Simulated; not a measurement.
# Simulated STM of W(110)-(rectangular two-atom cell)-N, top site

Aim: Tersoff-Hamann images and vacuum spectra of W(110)-(rectangular two-atom cell)-N, top site.

Calculated with an electronic-structure code; plane-wave DFT, PBE-D3(BJ), built-in PAW, in the first sound run; inputs show where later runs differ.

Most raw output is cut from this account.

## (1) The starting structure

The cell holds 9 atoms: 8 W and 1 N. Cell: a = 4.469 Å, b = 3.160 Å, c = 26.080 Å, α = 90.0°, β = 90.0°, γ = 90.0°. Vacuum lies along c.

Coordinates:

```
W N
1.0
     4.46891    0.00000    0.00000
     0.00000    3.16000    0.00000
     0.00000    0.00000   26.07952
W N
8 1
Direct
  0.00000 0.00000 0.32593
  0.50000 0.50000 0.32593
  0.00000 0.50000 0.41160
  0.50000 0.00000 0.41160
  0.00000 0.00000 0.49728
  0.50000 0.50000 0.49728
  0.00000 0.50000 0.58296
  0.50000 0.00000 0.58296
  0.50000 0.00000 0.67407
```

## (2) Relaxing the slab

The structure is relaxed first, because levels and dipoles at a surface follow the positions of the outer atoms.

input.yaml reads:

```yaml
crystal:
  lattice:
    - [4.4689148571, 0.0, 0.0]
    - [0.0, 3.16, 0.0]
    - [0.0, 0.0, 26.079515379]
  atoms:
    - { symbol: W, position: [0.0, 0.0, 0.3259263018] }
    - { symbol: W, position: [0.5, 0.5, 0.3259263018] }
    - { symbol: W, position: [0.0, 0.5, 0.4116049425] }
    - { symbol: W, position: [0.5, 0.0, 0.4116049425] }
    - { symbol: W, position: [0.0, 0.0, 0.4972835833] }
    - { symbol: W, position: [0.5, 0.5, 0.4972835833] }
    - { symbol: W, position: [0.0, 0.5, 0.582962224] }
    - { symbol: W, position: [0.5, 0.0, 0.582962224] }
    - { symbol: "N", position: [0.5, 0.0, 0.6740736982] }
kpoints:
  mp_grid: { grid: [6, 9, 1] }
hamiltonian:
  xc: pbe
  dispersion: d3bj
scf:
  occupations: { method: fermi_dirac, width: 0.1 }
  convergence: { dr2_threshold: 1.0e-08 }
efield:
  axis: 3
  dipole_correction: true
  ramp_position: 0.97
  ramp_width: 0.06
relax:
  f_tol: 0.015
  max_steps: 90
  constraints: [{ sites: [0, 1, 2, 3] }]
output:
  write_potential: true
  write_density: true
  volumetric_format: npy
```

Command:

```bash
> dft run input.yaml --threads 2 --pin off --max-ram 3072MiB --backend cpu --events-out ev --progress --plain --runs-dir out
```

Wall time 5.1 min (2 threads of Arm Neoverse N1, shared host); peak memory 0.81 GiB.

This run has no spin polarisation although its electron count is odd.

Step by step:

```csv
step,energy less that of the first step (eV),largest force component (eV/Å)
1,0.0000,5.1036
2,-1.7775,5.4156
3,-2.7038,1.8630
4,-2.7828,0.9640
5,-2.7973,0.0636
6,-2.7972,0.0457
7,-2.7974,0.0028
```

Relaxation step 6 was tried and not accepted.

Forces are held to the 4 operations that the run works with; a distortion that breaks them can't arise in this run.

The atoms that moved most (Å):

```csv
atom,dx,dy,dz,length
N9,0.000,0.000,-0.551,0.551
W8,0.000,0.000,0.066,0.066
W6,0.000,0.000,-0.054,0.054
W5,0.000,0.000,0.053,0.053
W7,0.000,0.000,-0.008,0.008
```

This step gave:

- energy at zero smearing: -83460.0756 eV
- work function, upper face: 7.195 eV
- work function, lower face: 4.900 eV
- dipole along the normal: -0.1791 e·Å
- step between the vacuum levels: 2.295 eV

The relaxation took 7 steps and lowered the energy by 2.8 eV; the largest force on the free atoms ends at 0.0028 eV/Å.

The work function of the upper face is 7.20 eV.

## (3) Band densities for the images

This step: plane-wave DFT, PBE-D3(BJ), built-in PAW; Tersoff-Hamann images.

In the Tersoff-Hamann model the current follows the density of the states between the Fermi level and the bias, at the tip's place. That density is a faint tail, so the mesh is dense, empty bands are added and converged tightly, and narrow windows give the spectrum.

input.yaml reads:

```yaml
crystal:
  lattice:
    - [4.4689148571, 0.0, 0.0]
    - [0.0, 3.16, 0.0]
    - [0.0, 0.0, 26.079515379]
  atoms:
    - { symbol: W, position: [0.0, 0.0, 0.3259263018] }
    - { symbol: W, position: [0.5, 0.5, 0.3259263018] }
    - { symbol: W, position: [0.0, 0.5, 0.4116049425] }
    - { symbol: W, position: [0.5, 0.0, 0.4116049425] }
    - { symbol: W, position: [0.0, 0.0, 0.4993275079] }
    - { symbol: W, position: [0.5, 0.5, 0.4952236046] }
    - { symbol: W, position: [0.0, 0.5, 0.5826392964] }
    - { symbol: W, position: [0.5, 0.0, 0.5855108961] }
    - { symbol: "N", position: [0.5, 0.0, 0.6529587632] }
kpoints:
  mp_grid: { grid: [14, 20, 1] }
hamiltonian:
  xc: pbe
  dispersion: d3bj
scf:
  occupations: { method: fermi_dirac, width: 0.05 }
  convergence: { dr2_threshold: 1.0e-09 }
  n_extra_bands: 20
efield:
  axis: 3
  dipole_correction: true
  ramp_position: 0.97
  ramp_width: 0.06
output:
  band_densities:
    - { e_range: [-0.05, 0] }
    - { e_range: [-0.4, 0] }
    - { e_range: [-1.2, 0] }
    - { e_range: [0, 0.05] }
    - { e_range: [0, 0.4] }
    - { e_range: [0, 1.2] }
    - { e_range: [-2.0, -1.8] }
    - { e_range: [-1.8, -1.6] }
    - { e_range: [-1.6, -1.4] }
    - { e_range: [-1.4, -1.2] }
    - { e_range: [-1.2, -1.0] }
    - { e_range: [-1.0, -0.8] }
    - { e_range: [-0.8, -0.6] }
    - { e_range: [-0.6, -0.4] }
    - { e_range: [-0.4, -0.2] }
    - { e_range: [-0.2, 0.0] }
    - { e_range: [0.0, 0.2] }
    - { e_range: [0.2, 0.4] }
    - { e_range: [0.4, 0.6] }
    - { e_range: [0.6, 0.8] }
    - { e_range: [0.8, 1.0] }
    - { e_range: [1.0, 1.2] }
    - { e_range: [1.2, 1.4] }
    - { e_range: [1.4, 1.6] }
    - { e_range: [1.6, 1.8] }
    - { e_range: [1.8, 2.0] }
  band_residual_tolerance: 0.0001
  dos: { projected: true, e_range: [-5, 4] }
  write_potential: true
  write_density: true
  volumetric_format: npy
```

Run time: 6.5 min. Hardware: 2 threads; peak memory 2.5 GiB; 13 min of CPU time.

This step gave:

* energy at zero smearing: -83460.0787 eV
* work function, upper face: 7.197 eV
* work function, lower face: 4.928 eV
* dipole along the normal: -0.1771 e·Å
* decay constant at -0.05 V: 1.747 Å⁻¹
* decay constant at -0.4 V: 1.628 Å⁻¹
* decay constant at -1.2 V: 1.568 Å⁻¹
* decay constant at +0.05 V: 1.509 Å⁻¹
* decay constant at +0.4 V: 1.519 Å⁻¹
* decay constant at +1.2 V: 1.455 Å⁻¹
* step between the vacuum levels: 2.269 eV

Tip height over the top atom over a1 and a2. Constant current at the density 2.173e-07 e/Å^3, sample bias +1.2 V.

Ten even steps from '0' (3.82 Å) to '9' (4.15 Å):
```
001123456788999999988765432110
001123456788999999988765432110
000123456778999999987765432100
000123456678899999887665432100
000123455678889998887655432100
000122345677888888877654322100
000112345667788888776654321100
000112345567777877776554321100
000012334566777777766543321000
000012234556677777665543221000
000012234556677777665543221000
000012234556677777665543221000
000012234556677777665543221000
000012234556677777665543221000
000012334566777777766543321000
000112345567777877776554321100
000112345667788888776654321100
000122345677888888877654322100
000123455678889998887655432100
000123456678899999887665432100
000123456778999999987765432100
001123456788999999988765432110
001123456788999999988765432110
001123456788999999988765432110
```
Columns: a1 from 0 to 0.967; rows upwards: a2 from 0 to 0.958.

Tip height over the top atom over a1 and a2. Constant current at the density 9.736e-08 e/Å^3, sample bias -0.4 V.

Ten even steps from '_' (3.63 Å) to '@' (4.26 Å):
```
::::----==++**####%%%%@@@@@@@@@@@@@@@@@@%%%%####**++==----::
::::::--==++****##%%%%@@@@@@@@@@@@@@@@@@%%%%##****++==--::::
::::::--==++++**####%%%%@@@@@@@@@@@@@@%%%%####**++++==--::::
....::--====++**####%%%%%%%%@@@@@@%%%%%%%%####**++====--::..
....::::--==++++**######%%%%%%%%%%%%%%######**++++==--::::..
......::----==++****########%%%%%%########****++==----::....
__....::::--====++++****##############****++++====--::::....
____....::::--====++++******************++++====--::::....__
______....::::--======++++++++++++++++++======--::::....____
________....::::----======++++++++++======----::::....______
________....::::::----==================----::::::....______
__________....::::------==============------::::....________
________....::::::----==================----::::::....______
________....::::----======++++++++++======----::::....______
______....::::--======++++++++++++++++++======--::::....____
____....::::--====++++******************++++====--::::....__
__....::::--====++++****##############****++++====--::::....
......::----==++****########%%%%%%########****++==----::....
....::::--==++++**######%%%%%%%%%%%%%%######**++++==--::::..
....::--====++**####%%%%%%%%@@@@@@%%%%%%%%####**++====--::..
::::::--==++++**####%%%%@@@@@@@@@@@@@@%%%%####**++++==--::::
::::::--==++****##%%%%@@@@@@@@@@@@@@@@@@%%%%##****++==--::::
::::----==++**####%%%%@@@@@@@@@@@@@@@@@@%%%%####**++==----::
::::----==++**####%%%%@@@@@@@@@@@@@@@@@@%%%%####**++==----::
```
Columns: a1 from 0 to 0.967; rows upwards: a2 from 0 to 0.958.

Tip height over the top atom over a1 and a2. Constant current at the density 9.799e-05 e/Å^3, sample bias -1.2 V.

Ten even steps from '_' (1.52 Å) to '@' (2.84 Å):
```
::----==++**####%%%%@@@@@@@@@@@@@@@@@@@@@@%%%%####**++==----
::----==++**####%%%%@@@@@@@@@@@@@@@@@@@@@@%%%%####**++==----
::::--==++****##%%%%%%@@@@@@@@@@@@@@@@@@%%%%%%##****++==--::
::::--==++++**####%%%%@@@@@@@@@@@@@@@@@@%%%%####**++++==--::
::::----==++**####%%%%%%@@@@@@@@@@@@@@%%%%%%####**++==----::
....::--==++****####%%%%%%%%@@@@@@%%%%%%%%####****++==--::..
....::--====++****####%%%%%%%%%%%%%%%%%%####****++====--::..
__....::--==++++****######%%%%%%%%%%######****++++==--::....
____..::----==++******##################******++==----::..__
______..::--==++++******##############******++++==--::..____
______..::----==++++******##########******++++==----::..____
______..::----==++++******##########******++++==----::..____
______..::----==++++******##########******++++==----::..____
______..::--==++++******##############******++++==--::..____
____..::----==++******##################******++==----::..__
__....::--==++++****######%%%%%%%%%%######****++++==--::....
....::--====++****####%%%%%%%%%%%%%%%%%%####****++====--::..
....::--==++****####%%%%%%%%@@@@@@%%%%%%%%####****++==--::..
::::----==++**####%%%%%%@@@@@@@@@@@@@@%%%%%%####**++==----::
::::--==++++**####%%%%@@@@@@@@@@@@@@@@@@%%%%####**++++==--::
::::--==++****##%%%%%%@@@@@@@@@@@@@@@@@@%%%%%%##****++==--::
::----==++**####%%%%@@@@@@@@@@@@@@@@@@@@@@%%%%####**++==----
::----==++**####%%%%@@@@@@@@@@@@@@@@@@@@@@%%%%####**++==----
::----==++**####%%%%@@@@@@@@@@@@@@@@@@@@@@%%%%####**++==----
```
Columns: a1 from 0 to 0.967; rows upwards: a2 from 0 to 0.958.

Tip height over the top atom over a1 and a2. Constant current at the density 8.650e-07 e/Å^3, sample bias -1.2 V.

Values in Å, 12 rows by 16 columns, each cell a mean:
```
3.78 3.83 3.91 3.99 4.07 4.13 4.17 4.20 4.20 4.19 4.16 4.10 4.04 3.95 3.87 3.80
3.76 3.81 3.89 3.97 4.05 4.11 4.15 4.18 4.18 4.17 4.14 4.08 4.02 3.93 3.85 3.78
3.73 3.77 3.85 3.94 4.02 4.08 4.12 4.15 4.15 4.14 4.10 4.05 3.98 3.90 3.81 3.75
3.69 3.73 3.81 3.90 3.98 4.04 4.08 4.11 4.11 4.10 4.06 4.01 3.94 3.86 3.77 3.71
3.65 3.70 3.77 3.86 3.94 4.00 4.04 4.07 4.07 4.06 4.02 3.97 3.90 3.82 3.74 3.67
3.63 3.68 3.75 3.84 3.92 3.98 4.02 4.05 4.05 4.04 4.00 3.95 3.88 3.80 3.72 3.65
3.64 3.68 3.76 3.85 3.92 3.99 4.03 4.05 4.06 4.05 4.01 3.96 3.89 3.81 3.72 3.66
3.67 3.71 3.79 3.88 3.96 4.02 4.06 4.09 4.09 4.08 4.04 3.99 3.92 3.84 3.75 3.69
3.71 3.75 3.83 3.92 4.00 4.06 4.10 4.13 4.13 4.12 4.08 4.03 3.96 3.88 3.79 3.73
3.75 3.79 3.87 3.96 4.03 4.10 4.14 4.16 4.17 4.15 4.12 4.07 4.00 3.92 3.83 3.76
3.77 3.82 3.90 3.98 4.06 4.12 4.17 4.19 4.19 4.18 4.15 4.10 4.03 3.94 3.86 3.79
3.79 3.83 3.91 4.00 4.07 4.13 4.18 4.20 4.21 4.19 4.16 4.11 4.04 3.96 3.87 3.80
```
Columns: a1 from 0 to 0.967; rows upwards: a2 from 0 to 0.958.

Density over a1 and a2. Constant height 4 Å over the top atom, sample bias +0.05 V.

Values in units of 1e-8 e/Å³, 12 rows by 16 columns, each cell a mean:
```
1.1 1.2 1.4 1.7 2.1 2.5 2.8 3.0 3.0 2.9 2.7 2.3 1.9 1.6 1.3 1.2
1.1 1.2 1.4 1.7 2.0 2.3 2.6 2.8 2.8 2.7 2.5 2.2 1.8 1.5 1.3 1.1
1.1 1.1 1.3 1.5 1.8 2.1 2.3 2.5 2.5 2.4 2.2 2.0 1.7 1.4 1.2 1.1
1.0 1.1 1.2 1.4 1.6 1.8 2.0 2.1 2.2 2.1 1.9 1.7 1.5 1.3 1.1 1.0
1.0 1.0 1.1 1.3 1.5 1.6 1.8 1.9 1.9 1.8 1.7 1.6 1.4 1.2 1.1 1.0
1.0 1.0 1.1 1.2 1.4 1.5 1.7 1.7 1.8 1.7 1.6 1.5 1.3 1.2 1.1 1.0
1.0 1.0 1.1 1.3 1.4 1.6 1.7 1.8 1.8 1.8 1.6 1.5 1.3 1.2 1.1 1.0
1.0 1.1 1.2 1.3 1.5 1.7 1.9 2.0 2.0 2.0 1.8 1.6 1.4 1.3 1.1 1.0
1.0 1.1 1.3 1.5 1.7 2.0 2.2 2.3 2.3 2.3 2.1 1.9 1.6 1.4 1.2 1.1
1.1 1.2 1.3 1.6 1.9 2.2 2.5 2.6 2.7 2.6 2.4 2.1 1.8 1.5 1.2 1.1
1.1 1.2 1.4 1.7 2.1 2.4 2.7 2.9 3.0 2.8 2.6 2.3 1.9 1.6 1.3 1.1
1.1 1.2 1.4 1.8 2.1 2.5 2.8 3.0 3.1 3.0 2.7 2.4 2.0 1.6 1.3 1.2
```
Columns: a1 from 0 to 0.967; rows upwards: a2 from 0 to 0.958.

Table of local density of states 4 A over the top atom by energy, zero at the Fermi level; values in e/(Å³ eV):

```csv
energy (eV),mean over the cell,over N (atom 9),over W (atom 7)
-1.90,3.6e-7,8.4e-7,5.7e-8
-1.70,3.7e-7,7.5e-7,7.0e-8
-1.50,2.4e-7,4.4e-7,9.4e-8
-1.30,3.1e-7,5.5e-7,1.4e-7
-1.10,4.2e-7,8.3e-7,1.4e-7
-0.90,1.6e-6,3.3e-6,4.7e-7
-0.70,1.1e-6,2.2e-6,4.5e-7
-0.50,7.0e-7,1.2e-6,3.8e-7
-0.30,2.8e-7,7.0e-7,9.9e-8
-0.10,2.1e-7,5.0e-7,7.4e-8
-0.03,1.9e-7,7.0e-7,1.0e-8
0.03,3.4e-7,6.2e-7,2.0e-7
0.10,2.1e-7,3.9e-7,1.1e-7
0.30,1.4e-7,2.5e-7,6.9e-8
0.50,2.2e-7,3.2e-7,1.5e-7
0.70,2.8e-7,4.4e-7,1.6e-7
0.90,1.1e-7,2.0e-7,5.0e-8
1.10,1.3e-7,1.3e-7,1.4e-7
1.30,2.0e-7,1.9e-7,2.1e-7
1.50,2.7e-7,2.7e-7,2.6e-7
1.70,5.4e-7,5.4e-7,5.2e-7
1.90,4.5e-7,4.1e-7,4.1e-7
```

States from 0 to 0.05 eV. Table of planar mean of the window's density by height over the top atom:

```csv
height over the top atom (Å),planar mean of the window's density (e/Å³)
1.50,4.5e-5
1.75,2.0e-5
2.00,8.7e-6
2.25,3.9e-6
2.50,1.8e-6
2.75,8.1e-7
3.00,3.7e-7
3.25,1.7e-7
3.50,7.9e-8
3.75,3.7e-8
4.00,1.7e-8
4.25,8.1e-9
4.50,3.9e-9
4.75,1.8e-9
5.00,8.8e-10
5.25,4.3e-10
5.50,2.0e-10
5.75,9.8e-11
6.00,4.6e-11
6.25,2.1e-11
6.50,8.5e-12
6.75,2.9e-12
7.00,6.9e-13
7.25,8.2e-13
```

Projected DOS per atom over height of the atomic layer and energy from the Fermi level. Layers: W2 W2 W2 W2 N from below.

Values in states/eV, 22 rows by 5 columns, each cell a mean:
```
1.02 0.90 0.93 0.98 0.52
1.18 1.52 1.46 0.97 0.35
1.31 1.45 1.33 1.09 0.37
1.46 1.37 1.18 1.26 0.47
1.23 1.12 1.18 0.98 0.38
1.16 1.28 1.12 0.89 0.34
0.93 0.93 0.90 0.80 0.16
0.98 0.62 0.61 0.77 0.19
1.09 0.55 0.55 0.70 0.27
0.79 0.42 0.54 0.78 0.47
1.07 0.46 0.52 0.56 0.54
1.04 0.39 0.59 0.74 1.13
1.26 0.63 0.57 0.74 0.91
1.70 0.89 0.91 1.08 0.81
1.53 1.03 1.28 1.37 1.12
1.07 1.07 1.06 1.07 0.97
1.48 1.49 1.40 1.35 1.13
1.02 1.72 1.53 1.18 0.84
0.37 0.56 0.68 0.96 0.80
0.64 0.75 0.68 0.95 0.44
0.99 1.23 1.12 1.18 0.17
0.63 0.99 0.97 0.69 0.08
```
Columns: height of the atomic layer (Å) from 8.5 to 17.0 (not evenly spaced); rows upwards: energy from the Fermi level (eV) from -4.97 to 3.92.

Band density in the ca plane at fractional y = 0.000, with atoms of W and N within 0.2 Å of it.

Ten steps, logarithmic in the rise over the least value, from '0' (0.00 × 1e-2 Å⁻³) to '9' (2.44 × 1e-2 Å⁻³), each cell a mean:
```
56764101111145532111222100000000000000000000
55652112211145543212222100000000000000000000
54322122211134544222322211110000000000000000
55433333332234554222223323431000000000000000
54444444444344554234444667752100000000000000
54445554565445554145455899963100000000000000
54444544455445554244445788853100000000000000
55433433433334554223334545542000000000000000
55322223222234554222222212221000000000000000
55531112211135543222322100000000000000000000
56763111111146542112222100000000000000000000
55664201111134431111222100000000000000000000
```
Columns run along c (16.0 Å, from fractional 0.31 to 0.93 of the cell), rows up along a (4.5 Å). Atoms in or near the plane, at fractional coordinates: W at (0.33, 0.00), W at (0.41, 0.50), W at (0.50, 0.00), W at (0.59, 0.50), N at (0.65, 0.50).

[end of part 1 of 2]

[Logs are printed without paths, hosts, clocks, repeated set-up lines and the standing remarks that a program may print on its own settings, such as how far it seeks lower states.]

[Hosts, paths, dates, database ids (printed as entryN), source tags and the programs' standing remarks are cut or masked in the printed files.]
